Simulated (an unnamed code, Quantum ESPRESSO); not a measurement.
# 5 layers of LiF(001) between Ag(100) leads: ballistic transmission, part 3 of 4

How well does the junction conduct in the ballistic limit? It is: 5 layers of LiF(001) between Ag(100) leads.

Quantum ESPRESSO 7.5; plane-wave DFT, PBE, GBRV ultrasoft pseudopotentials; cross-check by the unnamed code with PAW datasets.

So far. Step 2 (SCF with pw.x): The run needed 48 iterations to bring the estimated error under 1e-07 Ry; the largest force on any atom, held or free, is 0.41 eV/Å. Step 3 (The open system): At no point does T exceed the number of channels.

### 4. The open system, with ewind = 6.0 and epsproj = 1e-07

Level of this step: transmission by pwcond, lead and junction from one cell; plane-wave DFT, PBE, GBRV ultrasoft pseudopotentials (Quantum ESPRESSO).

How much does a setting matter? One run is repeated with a change.

cond.w.in

```
&inputcond
  outdir = './out'
  prefixt = 'scf'
  tran_file = 'cond.w.dat'
  bdl = 2.8284271247
  bds = 15.8119299504
  ikind = 1
  ewind = 6.0
  epsproj = 1e-07
  nz1 = 7
  energy0 = 0.4
  denergy = -0.4
/
28
  0.00000000 0.00000000 0.00694444
  0.00000000 0.08333333 0.02777778
  0.00000000 0.16666667 0.02777778
  0.00000000 0.25000000 0.02777778
  0.00000000 0.33333333 0.02777778
  0.00000000 0.41666667 0.02777778
  0.00000000 0.50000000 0.01388889
  0.08333333 0.08333333 0.02777778
  0.08333333 0.16666667 0.05555556
  0.08333333 0.25000000 0.05555556
  0.08333333 0.33333333 0.05555556
  0.08333333 0.41666667 0.05555556
  0.08333333 0.50000000 0.02777778
  0.16666667 0.16666667 0.02777778
  0.16666667 0.25000000 0.05555556
  0.16666667 0.33333333 0.05555556
  0.16666667 0.41666667 0.05555556
  0.16666667 0.50000000 0.02777778
  0.25000000 0.25000000 0.02777778
  0.25000000 0.33333333 0.05555556
  0.25000000 0.41666667 0.05555556
  0.25000000 0.50000000 0.02777778
  0.33333333 0.33333333 0.02777778
  0.33333333 0.41666667 0.05555556
  0.33333333 0.50000000 0.02777778
  0.41666667 0.41666667 0.02777778
  0.41666667 0.50000000 0.02777778
  0.50000000 0.50000000 0.00694444
3
```

Command:

```console
> OMP_NUM_THREADS=1 mpirun -n 4 pwcond.x -in cond.w.in > cond.w.out
```

The log of the run:

```text
[banner, memory and clock lines left out]
Program PWCOND v.7.5 starts
[citation notice left out]

[...]
./out/scf.save/

     IMPORTANT: XC functional enforced from input :
     Exchange-correlation= PBE
                           (   1   4   3   4   0   0   0)
     Any further DFT definition will be discarded
     Please, verify this is what you really want

     Reading collected, re-writing distributed wavefunctions

===== INPUT FILE containing all the regions =====

     GEOMETRY:

     lattice parameter (alat)  =       5.5454  a.u.
     the volume                =    2696.3780 (a.u.)^3
     the cross section         =      30.7513 (a.u.)^2
     l of the unit cell        =      15.8119 (alat)
     number of atoms/cell      =           27
     number of atomic types    =            3

     crystal axes: (cart. coord. in units of alat)
               a(1) = (  1.0000  0.0000  0.0000 )
               a(2) = (  0.0000  1.0000  0.0000 )
               a(3) = (  0.0000  0.0000 15.8119 )

   Cartesian axes

     site n.     atom                  positions (alat units)
          1        Ag     tau(  1)=(  0.0000  0.0000 15.8119  )
          2        Ag     tau(  2)=(  0.5000  0.5000  0.7071  )
          3        Ag     tau(  3)=(  0.0000  0.0000  1.4142  )
          4        Ag     tau(  4)=(  0.5000  0.5000  2.1213  )
          5        Ag     tau(  5)=(  0.0000  0.0000  2.8284  )
          6        Ag     tau(  6)=(  0.5000  0.5000  3.5355  )
          7        Ag     tau(  7)=(  0.0000  0.0000  4.2426  )
          8        Ag     tau(  8)=(  0.5000  0.5000  4.9497  )
          9        F      tau(  9)=(  0.5000  0.5000  5.8358  )
         10        Li     tau( 10)=(  0.0000  0.0000  5.8358  )
         11        F      tau( 11)=(  0.0000  0.0000  6.5173  )
         12        Li     tau( 12)=(  0.5000  0.5000  6.5173  )
         13        F      tau( 13)=(  0.5000  0.5000  7.1989  )
         14        Li     tau( 14)=(  0.0000  0.0000  7.1989  )
         15        F      tau( 15)=(  0.0000  0.0000  7.8804  )
         16        Li     tau( 16)=(  0.5000  0.5000  7.8804  )
         17        F      tau( 17)=(  0.5000  0.5000  8.5620  )
         18        Li     tau( 18)=(  0.0000  0.0000  8.5620  )
         19        Ag     tau( 19)=(  0.5000  0.5000  9.4480  )
         20        Ag     tau( 20)=(  0.0000  0.0000 10.1551  )
         21        Ag     tau( 21)=(  0.5000  0.5000 10.8622  )
         22        Ag     tau( 22)=(  0.0000  0.0000 11.5693  )
         23        Ag     tau( 23)=(  0.5000  0.5000 12.2764  )
         24        Ag     tau( 24)=(  0.0000  0.0000 12.9835  )
         25        Ag     tau( 25)=(  0.5000  0.5000 13.6906  )
         26        Ag     tau( 26)=(  0.0000  0.0000 14.3977  )
         27        Ag     tau( 27)=(  0.5000  0.5000 15.1048  )

     nr1s                      =           24
     nr2s                      =           24
     nr3s                      =          360
     nr1sx                     =           24
     nr2sx                     =           24
     nr3sx                     =          360
     nr1                       =           25
     nr2                       =           25
     nr3                       =          400
     nr1x                      =           25
     nr2x                      =           25
     nr3x                      =          400

 _______________________________
  Radii of nonlocal spheres:

     type       ibeta     ang. mom.          radius (alat units)
       Ag         1         0                    0.3125
       Ag         2         0                    0.3125
       Ag         3         1                    0.3125
       Ag         4         1                    0.3125
       Ag         5         2                    0.3125
       Ag         6         2                    0.3125
       F          1         0                    0.2546
       F          2         0                    0.2546
       F          3         1                    0.2546
       F          4         1                    0.2546
       Li         1         0                    0.3636
       Li         2         0                    0.3636
       Li         3         0                    0.3636
       Li         4         1                    0.3636
       Li         5         1                    0.3636
----- General information -----

--- T calc. with identical leads (ikind=1) ---

     nrx                       =           24
     nry                       =           24
     nz1                       =            7

     energy0               =         4.0E-01
     denergy               =        -4.0E-01
     nenergy               =          3
     ecut2d                =         4.0E+01
     ewind                 =         6.0E+00
     epsproj               =         1.0E-07

     number of k_|| points=   28
                       cryst. coord.
        k(    1) = (   0.0000000   0.0000000), wk =   0.0069444
        k(    2) = (   0.0000000   0.0833333), wk =   0.0277778
[...]
k(   28) = (   0.5000000   0.5000000), wk =   0.0069444
----- Information about left/right lead -----

     nocros                   =           18
     noins                    =           54
     norb                     =           90
     norbf                    =          337
     nrz                      =           64

      iorb      type   ibeta   ang. mom.   m       position (alat)
        1        1       1        0        1   taunew(   1)=(  0.0000  0.0000  0.0000)
        2        1       2        0        1   taunew(   2)=(  0.0000  0.0000  0.0000)
[...]
90        1       6        2        5   taunew(  90)=(  0.0000  0.0000  2.8284)
----- Information about scattering region -----

     noins                    =          301
     norb                     =          337
     norbf                    =          337
     nrz                      =          296

      iorb      type   ibeta   ang. mom.   m       position (alat)
        1        1       1        0        1   taunew(   1)=(  0.0000  0.0000  0.0000)
        2        1       2        0        1   taunew(   2)=(  0.0000  0.0000  0.0000)
[...]
337        1       6        2        5   taunew( 337)=(  0.0000  0.0000 12.9835)
 ngper, shell number =           97          16
 ngper, n2d =           97          97
---  E-Ef =    0.4000000  k =    0.0000000   0.0000000
---  ie =          1  ik =          1
 Nchannels of the left tip =            1
 Right moving states:
   k1(2pi/a)   k2(2pi/a)   E-Ef (eV)
  -0.2937091  -0.0000048   0.4000000
 Left moving states:
   k1(2pi/a)   k2(2pi/a)   E-Ef (eV)
   0.2937091  -0.0000048   0.4000000

 to transmit
 Band j to band i transmissions and reflections:
    j         i     |T_ij|^2    |R_ij|^2

    1 -->     1     0.00000     1.00000
   Total T_j, R_j =    0.00000  1.00000

E-Ef(ev), T(x2 spins) =    0.4000000   0.0000028
---  E-Ef =    0.0000000  k =    0.0000000   0.0000000
---  ie =          2  ik =          1
 Nchannels of the left tip =            1
 Right moving states:
   k1(2pi/a)   k2(2pi/a)   E-Ef (eV)
  -0.3531170  -0.0000049   0.0000000
 Left moving states:
   k1(2pi/a)   k2(2pi/a)   E-Ef (eV)
   0.3531170  -0.0000049   0.0000000

 to transmit
 Band j to band i transmissions and reflections:
    j         i     |T_ij|^2    |R_ij|^2

    1 -->     1     0.00000     1.00000
   Total T_j, R_j =    0.00000  1.00000

E-Ef(ev), T(x2 spins) =    0.0000000   0.0000014
---  E-Ef =   -0.4000000  k =    0.0000000   0.0000000
---  ie =          3  ik =          1
 Nchannels of the left tip =            1
 Right moving states:
   k1(2pi/a)   k2(2pi/a)   E-Ef (eV)
  -0.4113025  -0.0000050  -0.4000000
 Left moving states:
   k1(2pi/a)   k2(2pi/a)   E-Ef (eV)
   0.4113025  -0.0000050  -0.4000000

 to transmit
 Band j to band i transmissions and reflections:
    j         i     |T_ij|^2    |R_ij|^2

    1 -->     1     0.00000     1.00000
   Total T_j, R_j =    0.00000  1.00000

E-Ef(ev), T(x2 spins) =   -0.4000000   0.0000008
 ngper, shell number =           97          54
 ngper, n2d =           97          97
[... further energies and points left out ...]
---  E-Ef =    0.4000000  k =    0.5000000   0.5000000
---  ie =          1  ik =         28
 Nchannels of the left tip =            0
 Right moving states:
   k1(2pi/a)   k2(2pi/a)   E-Ef (eV)
 Left moving states:
   k1(2pi/a)   k2(2pi/a)   E-Ef (eV)

 to transmit
          E-Ef(ev), T =    0.4000000   0.0000000
---  E-Ef =    0.0000000  k =    0.5000000   0.5000000
---  ie =          2  ik =         28
 Nchannels of the left tip =            0
 Right moving states:
   k1(2pi/a)   k2(2pi/a)   E-Ef (eV)
 Left moving states:
   k1(2pi/a)   k2(2pi/a)   E-Ef (eV)

 to transmit
          E-Ef(ev), T =    0.0000000   0.0000000
---  E-Ef =   -0.4000000  k =    0.5000000   0.5000000
---  ie =          3  ik =         28
 Nchannels of the left tip =            0
 Right moving states:
   k1(2pi/a)   k2(2pi/a)   E-Ef (eV)
 Left moving states:
   k1(2pi/a)   k2(2pi/a)   E-Ef (eV)

 to transmit
          E-Ef(ev), T =   -0.4000000   0.0000000
   T_tot     0.40000      0.23204E-06
   T_tot     0.00000      0.23621E-06
   T_tot    -0.40000      0.19729E-06

[...]
```

Beside the run it was changed from:

```
                                  quantity  this run  unchanged run  difference
 transmission at the Fermi level, one spin   1.18e-7        1.18e-7    -1.6e-10
lead channels at the Fermi level, one spin    0.9236         0.9236           0
```

Over all energies T moves by up to 2.8e-10, at 0.4 eV.

The physical values in this table move by up to 0.14 %.

[end of part 3 of 4]

[Logs are printed without paths, hosts, clocks, repeated set-up lines and the standing remarks that a program may print on its own settings, such as how far it seeks lower states.]

[Hosts, paths, dates, database ids (printed as entryN), source tags and the programs' standing remarks are cut or masked in the printed files.]

[Maps of the electrostatic potential energy from the unnamed code leave out the sawtooth potential of an applied field or a dipole correction, so their vacuum need not be flat; planar profiles and work functions include it.]
